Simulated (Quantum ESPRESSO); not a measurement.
# Band extrema and thermoelectric coefficients of InP, part 4 of 5

Wanted: the gap, valleys, effective masses and constant-relaxation-time transport of InP.

Quantum ESPRESSO 7.5; DFT PBEsol, scalar-relativistic, plane waves, GBRV ultrasoft pseudopotentials.

So far, gap on the ground-state mesh (eV): step 2 (a first look on a coarse mesh) 0.566; step 3 (relaxing the structure) 0.597. The relaxed cell has a = 5.859 Å (conventional setting).

### 5. Bands over the whole zone

Transport needs the bands over the whole zone. They are solved at fixed density on 18×18×18 points, with empty bands.

The input, nscf.in:

```
&CONTROL
  verbosity = 'high'
  calculation = 'nscf'
  prefix      = 'x'
  outdir      = './tmp'
  pseudo_dir  = './pseudo'
/
&SYSTEM
  nbnd = 17
  ibrav       = 0
  nat         = 2
  ntyp        = 2
  ecutwfc     = 40.0
  ecutrho     = 240.0
  occupations = 'fixed'
/
&ELECTRONS
  diago_full_acc = .true.
  diago_thr_init = 1.0d-9
  conv_thr         = 1.0d-12
  mixing_beta      = 0.7
  electron_maxstep = 100
/
ATOMIC_SPECIES
 P      30.9738  P.upf
 In    114.8180  In.upf
CELL_PARAMETERS angstrom
     0.000000000    2.929453468    2.929453468
     2.929453468    0.000000000    2.929453468
     2.929453468    2.929453468    0.000000000
ATOMIC_POSITIONS crystal
 P      0.000000000   0.000000000   0.000000000
 In     0.250000000   0.250000000   0.250000000
K_POINTS automatic
 18 18 18 0 0 0
```

On the command line:

```console
$ OMP_NUM_THREADS=1 mpirun -n 8 pw.x -nk 8 -in nscf.in > nscf.out
```

The program printed:

```text
[banner, memory and clock lines left out]
Program PWSCF v.7.5

     Atomic positions and unit cell read from directory:
     ./tmp/x.save/

     Message from routine setup:
     using ibrav=0 with symmetry is DISCOURAGED, use correct ibrav instead

     G-vector sticks info

     bravais-lattice index     =            0
     lattice parameter (alat)  =       7.8289  a.u.
     unit-cell volume          =     339.3020 (a.u.)^3
     number of atoms/cell      =            2
     number of atomic types    =            2
     number of electrons       =        18.00
     number of Kohn-Sham states=           17
     kinetic-energy cutoff     =      40.0000  Ry
     charge density cutoff     =     240.0000  Ry
     Exchange-correlation= SLA  PW   PSX  PSC
                           (   1   4  10   8   0   0   0)

     celldm(1)=   7.828895  celldm(2)=   0.000000  celldm(3)=   0.000000
     celldm(4)=   0.000000  celldm(5)=   0.000000  celldm(6)=   0.000000

     crystal axes: (cart. coord. in units of alat)
               a(1) = (   0.000000   0.707107   0.707107 )
               a(2) = (   0.707107   0.000000   0.707107 )
               a(3) = (   0.707107   0.707107   0.000000 )

     reciprocal axes: (cart. coord. in units 2 pi/alat)
               b(1) = ( -0.707107  0.707107  0.707107 )
               b(2) = (  0.707107 -0.707107  0.707107 )
               b(3) = (  0.707107  0.707107 -0.707107 )

     PseudoPot. # 1 for P  read from file:
     ./pseudo/P.upf
     Pseudo is Ultrasoft + core correction, Zval =  5.0
     Using radial grid of  903 points,  6 beta functions with:
                l(1) =   0
                l(2) =   0
                l(3) =   1
                l(4) =   1
                l(5) =   2
                l(6) =   2
     Q(r) pseudized with  8 coefficients,  rinner =    1.300   1.300   1.300
                                                       1.300   1.300

     PseudoPot. # 2 for In read from file:
     ./pseudo/In.upf
     Pseudo is Ultrasoft + core correction, Zval = 13.0
     Using radial grid of  889 points,  6 beta functions with:
                l(1) =   0
                l(2) =   0
                l(3) =   1
                l(4) =   1
                l(5) =   2
                l(6) =   2
     Q(r) pseudized with  6 coefficients,  rinner =    1.400   1.400   1.400
                                                       1.400   1.400

     atomic species   valence    mass     pseudopotential
     P                 5.00    30.97380     P ( 1.00)
     In               13.00   114.81800     In( 1.00)

     24 Sym. Ops. (no inversion) found

   Cartesian axes

     site n.     atom                  positions (alat units)
         1        P      tau(   1) = (   0.0000000   0.0000000   0.0000000  )
         2        In     tau(   2) = (   0.3535534   0.3535534   0.3535534  )

   Crystallographic axes

     site n.     atom                  positions (cryst. coord.)
         1        P      tau(   1) = (  0.0000000  0.0000000  0.0000000  )
         2        In     tau(   2) = (  0.2500000  0.2500000  0.2500000  )

     number of k points=   195
                       cart. coord. in units 2pi/alat
        k(    1) = (   0.0000000   0.0000000   0.0000000), wk =   0.0003429
        k(    2) = (   0.0392837   0.0392837  -0.0392837), wk =   0.0027435
        k(    3) = (   0.0785674   0.0785674  -0.0785674), wk =   0.0027435
        k(    4) = (   0.1178511   0.1178511  -0.1178511), wk =   0.0027435
        k(    5) = (   0.1571348   0.1571348  -0.1571348), wk =   0.0027435
        k(    6) = (   0.1964186   0.1964186  -0.1964186), wk =   0.0027435
        [...]

                       cryst. coord.
        k(    1) = (   0.0000000   0.0000000   0.0000000), wk =   0.0003429
        k(    2) = (  -0.0000000  -0.0000000   0.0555556), wk =   0.0027435
        k(    3) = (  -0.0000000  -0.0000000   0.1111111), wk =   0.0027435
        k(    4) = (   0.0000000   0.0000000   0.1666667), wk =   0.0027435
        k(    5) = (  -0.0000000  -0.0000000   0.2222222), wk =   0.0027435
        k(    6) = (  -0.0000000  -0.0000000   0.2777778), wk =   0.0027435
        [...]

     Dense  grid:    21331 G-vectors     FFT dimensions: (  40,  40,  40)

     Smooth grid:    11575 G-vectors     FFT dimensions: (  32,  32,  32)

     Dynamical RAM for                 wfc:       0.38 MB

     Dynamical RAM for     wfc (w. buffer):       0.38 MB

     Dynamical RAM for           str. fact:       0.65 MB

     Dynamical RAM for           local pot:       0.00 MB

     Dynamical RAM for          nlocal pot:       0.80 MB

     Dynamical RAM for                qrad:       2.49 MB

     Dynamical RAM for          rho,v,vnew:       2.44 MB

     Dynamical RAM for           G-vectors:       1.31 MB

     Dynamical RAM for          h,s,v(r/c):       0.05 MB

     Dynamical RAM for          <psi|beta>:       0.01 MB

     Dynamical RAM for                 psi:       0.75 MB

     Dynamical RAM for                hpsi:       0.75 MB

     Dynamical RAM for                spsi:       0.75 MB

     Dynamical RAM for      wfcinit/wfcrot:       0.76 MB

     Dynamical RAM for           addusdens:       7.89 MB

     The potential is recalculated from file :
     ./tmp/x.save/charge-density

     Starting wfcs are   13 randomized atomic wfcs +    4 random wfcs

     Band Structure Calculation
     Davidson diagonalization with overlap

     Computing kpt #:     1  of    25 on this pool

     Computing kpt #:     2  of    25 on this pool

     Computing kpt #:     3  of    25 on this pool

     Computing kpt #:     4  of    25 on this pool

     Computing kpt #:     5  of    25 on this pool

     Computing kpt #:     6  of    25 on this pool

     Computing kpt #:     7  of    25 on this pool

     Computing kpt #:     8  of    25 on this pool

     Computing kpt #:     9  of    25 on this pool

     Computing kpt #:    10  of    25 on this pool

     Computing kpt #:    11  of    25 on this pool

     Computing kpt #:    12  of    25 on this pool

     Computing kpt #:    13  of    25 on this pool

     Computing kpt #:    14  of    25 on this pool

     Computing kpt #:    15  of    25 on this pool

     Computing kpt #:    16  of    25 on this pool

     Computing kpt #:    17  of    25 on this pool

     Computing kpt #:    18  of    25 on this pool

     Computing kpt #:    19  of    25 on this pool

     Computing kpt #:    20  of    25 on this pool

     Computing kpt #:    21  of    25 on this pool

     Computing kpt #:    22  of    25 on this pool

     Computing kpt #:    23  of    25 on this pool

     Computing kpt #:    24  of    25 on this pool

     Computing kpt #:    25  of    25 on this pool

     ethr =  1.00E-09,  avg # of iterations = 45.7

     End of band structure calculation

          k = 0.0000 0.0000 0.0000 (  1459 PWs)   bands (ev):

    -7.2615  -7.2615  -7.2615  -7.1069  -7.1069  -4.6644   6.9029   6.9029
     6.9029   7.5001  10.9016  10.9016  10.9016  15.2424  16.3008  16.3008
    17.9319

          k = 0.0393 0.0393-0.0393 (  1447 PWs)   bands (ev):

    -7.2654  -7.2599  -7.2599  -7.1067  -7.1067  -4.6282   6.3574   6.8613
     6.8613   7.9325  10.9051  10.9641  10.9641  15.4426  16.0891  16.0891
    17.7431

          k = 0.0786 0.0786-0.0786 (  1441 PWs)   bands (ev):

    -7.2770  -7.2553  -7.2553  -7.1065  -7.1065  -4.5210   5.5383   6.7480
     6.7480   8.3874  10.9930  11.1307  11.1307  15.7209  15.7209  15.9206
    17.4376

          k = 0.1179 0.1179-0.1179 (  1432 PWs)   bands (ev):

    -7.2942  -7.2487  -7.2487  -7.1060  -7.1060  -4.3470   4.6782   6.5903
     6.5903   8.6075  11.2922  11.3467  11.3467  15.4421  15.4421  16.1734
    17.6246

     [... levels at further points cut ...]
          k =-0.7071 0.3143-0.0000 (  1444 PWs)   bands (ev):

    -7.4174  -7.1991  -7.1640  -7.1291  -7.0905  -2.1593   1.2205   3.9114
     3.9394  10.9012  11.0993  12.5835  13.1129  16.9845  18.0876  18.7853
    18.8297

     highest occupied, lowest unoccupied level (ev):     6.9029    7.5001

     XML data file, pseudopotentials, collected wavefunctions
```

It took 7.8 s on 8 MPI ranks of Intel Xeon at 2.60GHz (Ice Lake), shared host; peak memory 0.08 GiB; 61 s of CPU time.

Numbers from this step:

| Item | Value |
| --- | --- |
| gap on the band mesh | 0.5971 eV |

### 6. Bands along a path

The levels are followed along a path through the zone.

A path through the symmetry points, for the eye.

bands.in, as its differences from nscf.in of step 5:

```diff
@@ -2,3 +2,3 @@
   verbosity = 'high'
-  calculation = 'nscf'
+  calculation = 'bands'
   prefix      = 'x'
@@ -33,3 +33,12 @@
  In     0.250000000   0.250000000   0.250000000
-K_POINTS automatic
- 18 18 18 0 0 0
+K_POINTS crystal
+ 50
+   0.000000000  0.000000000  0.000000000 1
+  -0.062500000 -0.062500000  0.000000000 1
+  -0.125000000 -0.125000000  0.000000000 1
+  -0.187500000 -0.187500000  0.000000000 1
+  -0.250000000 -0.250000000  0.000000000 1
+  -0.312500000 -0.312500000  0.000000000 1
+  -0.375000000 -0.375000000  0.000000000 1
+  -0.437500000 -0.437500000  0.000000000 1
+      [... 42 more points cut here ...]
```

On the command line:

```console
$ OMP_NUM_THREADS=1 mpirun -n 8 pw.x -nk 8 -in bands.in > bands.out
```

The program printed:

```text
[banner, memory and clock lines left out]
Program PWSCF v.7.5

     Atomic positions and unit cell read from directory:
     ./tmp/x.save/

     Message from routine setup:
     using ibrav=0 with symmetry is DISCOURAGED, use correct ibrav instead

     G-vector sticks info

     bravais-lattice index     =            0
     lattice parameter (alat)  =       7.8289  a.u.
     unit-cell volume          =     339.3020 (a.u.)^3
     number of atoms/cell      =            2
     number of atomic types    =            2
     number of electrons       =        18.00
     number of Kohn-Sham states=           17
     kinetic-energy cutoff     =      40.0000  Ry
     charge density cutoff     =     240.0000  Ry
     Exchange-correlation= SLA  PW   PSX  PSC
                           (   1   4  10   8   0   0   0)

     celldm(1)=   7.828895  celldm(2)=   0.000000  celldm(3)=   0.000000
     celldm(4)=   0.000000  celldm(5)=   0.000000  celldm(6)=   0.000000

     crystal axes: (cart. coord. in units of alat)
               a(1) = (   0.000000   0.707107   0.707107 )
               a(2) = (   0.707107   0.000000   0.707107 )
               a(3) = (   0.707107   0.707107   0.000000 )

     reciprocal axes: (cart. coord. in units 2 pi/alat)
               b(1) = ( -0.707107  0.707107  0.707107 )
               b(2) = (  0.707107 -0.707107  0.707107 )
               b(3) = (  0.707107  0.707107 -0.707107 )

     PseudoPot. # 1 for P  read from file:
     ./pseudo/P.upf
     Pseudo is Ultrasoft + core correction, Zval =  5.0
     Using radial grid of  903 points,  6 beta functions with:
                l(1) =   0
                l(2) =   0
                l(3) =   1
                l(4) =   1
                l(5) =   2
                l(6) =   2
     Q(r) pseudized with  8 coefficients,  rinner =    1.300   1.300   1.300
                                                       1.300   1.300

     PseudoPot. # 2 for In read from file:
     ./pseudo/In.upf
     Pseudo is Ultrasoft + core correction, Zval = 13.0
     Using radial grid of  889 points,  6 beta functions with:
                l(1) =   0
                l(2) =   0
                l(3) =   1
                l(4) =   1
                l(5) =   2
                l(6) =   2
     Q(r) pseudized with  6 coefficients,  rinner =    1.400   1.400   1.400
                                                       1.400   1.400

     atomic species   valence    mass     pseudopotential
     P                 5.00    30.97380     P ( 1.00)
     In               13.00   114.81800     In( 1.00)

     24 Sym. Ops. (no inversion) found

   Cartesian axes

     site n.     atom                  positions (alat units)
         1        P      tau(   1) = (   0.0000000   0.0000000   0.0000000  )
         2        In     tau(   2) = (   0.3535534   0.3535534   0.3535534  )

   Crystallographic axes

     site n.     atom                  positions (cryst. coord.)
         1        P      tau(   1) = (  0.0000000  0.0000000  0.0000000  )
         2        In     tau(   2) = (  0.2500000  0.2500000  0.2500000  )

     number of k points=    50
                       cart. coord. in units 2pi/alat
        k(    1) = (   0.0000000   0.0000000   0.0000000), wk =   0.0400000
        k(    2) = (   0.0000000   0.0000000  -0.0883883), wk =   0.0400000
        k(    3) = (   0.0000000   0.0000000  -0.1767767), wk =   0.0400000
        k(    4) = (   0.0000000   0.0000000  -0.2651650), wk =   0.0400000
        k(    5) = (   0.0000000   0.0000000  -0.3535534), wk =   0.0400000
        k(    6) = (  -0.0000000  -0.0000000  -0.4419417), wk =   0.0400000
        [...]

                       cryst. coord.
        k(    1) = (   0.0000000   0.0000000   0.0000000), wk =   0.0400000
        k(    2) = (  -0.0625000  -0.0625000   0.0000000), wk =   0.0400000
        k(    3) = (  -0.1250000  -0.1250000   0.0000000), wk =   0.0400000
        k(    4) = (  -0.1875000  -0.1875000   0.0000000), wk =   0.0400000
        k(    5) = (  -0.2500000  -0.2500000   0.0000000), wk =   0.0400000
        k(    6) = (  -0.3125000  -0.3125000  -0.0000000), wk =   0.0400000
        [...]

     Dense  grid:    21331 G-vectors     FFT dimensions: (  40,  40,  40)

     Smooth grid:    11575 G-vectors     FFT dimensions: (  32,  32,  32)

     Dynamical RAM for                 wfc:       0.38 MB

     Dynamical RAM for     wfc (w. buffer):       0.38 MB

     Dynamical RAM for           str. fact:       0.65 MB

     Dynamical RAM for           local pot:       0.00 MB

     Dynamical RAM for          nlocal pot:       0.80 MB

     Dynamical RAM for                qrad:       2.49 MB

     Dynamical RAM for          rho,v,vnew:       2.44 MB

     Dynamical RAM for           G-vectors:       1.31 MB

     Dynamical RAM for          h,s,v(r/c):       0.05 MB

     Dynamical RAM for          <psi|beta>:       0.01 MB

     Dynamical RAM for                 psi:       0.75 MB

     Dynamical RAM for                hpsi:       0.75 MB

     Dynamical RAM for                spsi:       0.75 MB

     Dynamical RAM for      wfcinit/wfcrot:       0.76 MB

     Dynamical RAM for           addusdens:       7.89 MB

     The potential is recalculated from file :
     ./tmp/x.save/charge-density

     Starting wfcs are   13 randomized atomic wfcs +    4 random wfcs

     Band Structure Calculation
     Davidson diagonalization with overlap

     Computing kpt #:     1  of     7 on this pool

     Computing kpt #:     2  of     7 on this pool

     Computing kpt #:     3  of     7 on this pool

     Computing kpt #:     4  of     7 on this pool

     Computing kpt #:     5  of     7 on this pool

     Computing kpt #:     6  of     7 on this pool

     Computing kpt #:     7  of     7 on this pool

     ethr =  1.00E-09,  avg # of iterations = 43.7

     End of band structure calculation

          k = 0.0000 0.0000 0.0000 (  1459 PWs)   bands (ev):

    -7.2615  -7.2615  -7.2615  -7.1069  -7.1069  -4.6644   6.9029   6.9029
     6.9029   7.5001  10.9016  10.9016  10.9016  15.2424  16.3008  16.3008
    17.9319

          k = 0.0000 0.0000-0.0884 (  1443 PWs)   bands (ev):

    -7.2704  -7.2574  -7.2574  -7.1082  -7.1055  -4.6034   6.2228   6.7498
     6.7498   8.1714  10.7004  11.1067  11.1067  15.5382  15.6842  16.3348
    18.0646

          k = 0.0000 0.0000-0.1768 (  1439 PWs)   bands (ev):

    -7.2950  -7.2464  -7.2464  -7.1127  -7.1017  -4.4240   5.3209   6.3733
     6.3733   9.0125  10.2414  11.6406  11.6406  14.6093  16.4353  16.4572
    18.4609

          k = 0.0000 0.0000-0.2652 (  1447 PWs)   bands (ev):

    -7.3290  -7.2297  -7.2297  -7.1209  -7.0960  -4.1354   4.4158   5.9127
     5.9127   9.6454   9.7639  12.3681  12.3681  13.8639  16.5972  17.6051
    19.1133

     [... levels at further points cut ...]
          k = 0.0000 0.0000-0.7071 (  1428 PWs)   bands (ev):

    -7.4496  -7.1593  -7.1552  -7.1552  -7.0706  -2.2401   1.0744   4.5380
     4.5380   8.5373   9.0696  15.9646  16.4052  16.4052  17.5485  18.5862
    18.5862

     XML data file, pseudopotentials, collected wavefunctions
```

The job ended after 3.5 s (8 MPI ranks; peak memory 0.08 GiB).

The electronic bands at the labelled points (eV, zero at the Fermi or highest occupied level of the dense run; v1 is the highest filled band, c1 the lowest empty one):

```csv
point,v3,v2,v1,c1,c2,c3,c4
Γ,0.00,0.00,0.00,0.60,4.00,4.00,4.00
halfway,-3.38,-1.44,-1.44,2.37,3.04,6.30,6.30
X,-5.83,-2.37,-2.37,1.63,2.17,9.06,9.50
halfway,-5.79,-2.80,-2.27,1.92,2.78,8.27,8.62
U,-5.68,-3.37,-1.98,2.25,4.31,7.41,7.43
jump to K,-5.68,-3.37,-1.98,2.25,4.31,7.41,7.43
halfway,-3.85,-2.06,-0.58,2.76,4.58,4.92,5.10
Γ,0.00,0.00,0.00,0.60,4.00,4.00,4.00
halfway,-3.49,-0.57,-0.57,1.69,4.71,4.71,5.21
L,-5.81,-0.99,-0.99,1.39,4.73,4.73,6.94
halfway,-5.62,-2.75,-1.67,3.09,4.07,5.80,7.12
W,-5.68,-3.01,-2.98,4.20,4.32,5.46,6.07
halfway,-5.76,-2.71,-2.70,2.57,3.02,7.56,7.62
X,-5.83,-2.37,-2.37,1.63,2.17,9.06,9.50
```

The electronic bands as a text plot (rows in eV, shown from -5.8 to 4.0 only):

```
    3.8 |++              +         +++++                +  ++
    3.4 |  ++                                          +    +
    3.0 |    +++++     ++   ++++                      +      +
    2.6 |    +++  +        +    +++                  +       +++
    2.2 |  ++   ++ ++++ +++                         +         + +
    1.7 |         ++++++           ++    ++++++   ++           ++
    1.3 | +                          +         +++
    0.9 |                               +
    0.5 |+                            ++
    0.1 |*                           ****
   -0.3 | *                      *****   ***
   -0.7 | ***                   *  ***  *   ****
   -1.1 |    *              ****                *****
   -1.5 |  ** **           *     **      **         ***
   -1.9 |       ***      **     *  **                  *
   -2.3 |    *     ******                  *         *  *      **
   -2.8 |              *      ** **                   *  * ****
   -3.2 |               **  **                         *****
   -3.6 |     **          **                *
   -4.0 |                       *
   -4.4 |       **                           **
   -4.8 |         *           **
   -5.2 |                   **                 *
   -5.6 |          *********                    *****************
         Γ           X  U|K            Γ         L        W     X
```

The path shows a direct gap of 0.60 eV (valence top at Γ, conduction bottom at Γ).

(Continued in part 5 of 5.)

[Launcher and loader lines and one remark on files are left out of these logs.]

[Logs are printed without paths, hosts, clocks, repeated set-up lines and the standing remarks that a program may print on its own settings, such as how far it seeks lower states.]

[Hosts, paths, dates, database ids (printed as entryN), source tags and the programs' standing remarks are cut or masked in the printed files.]
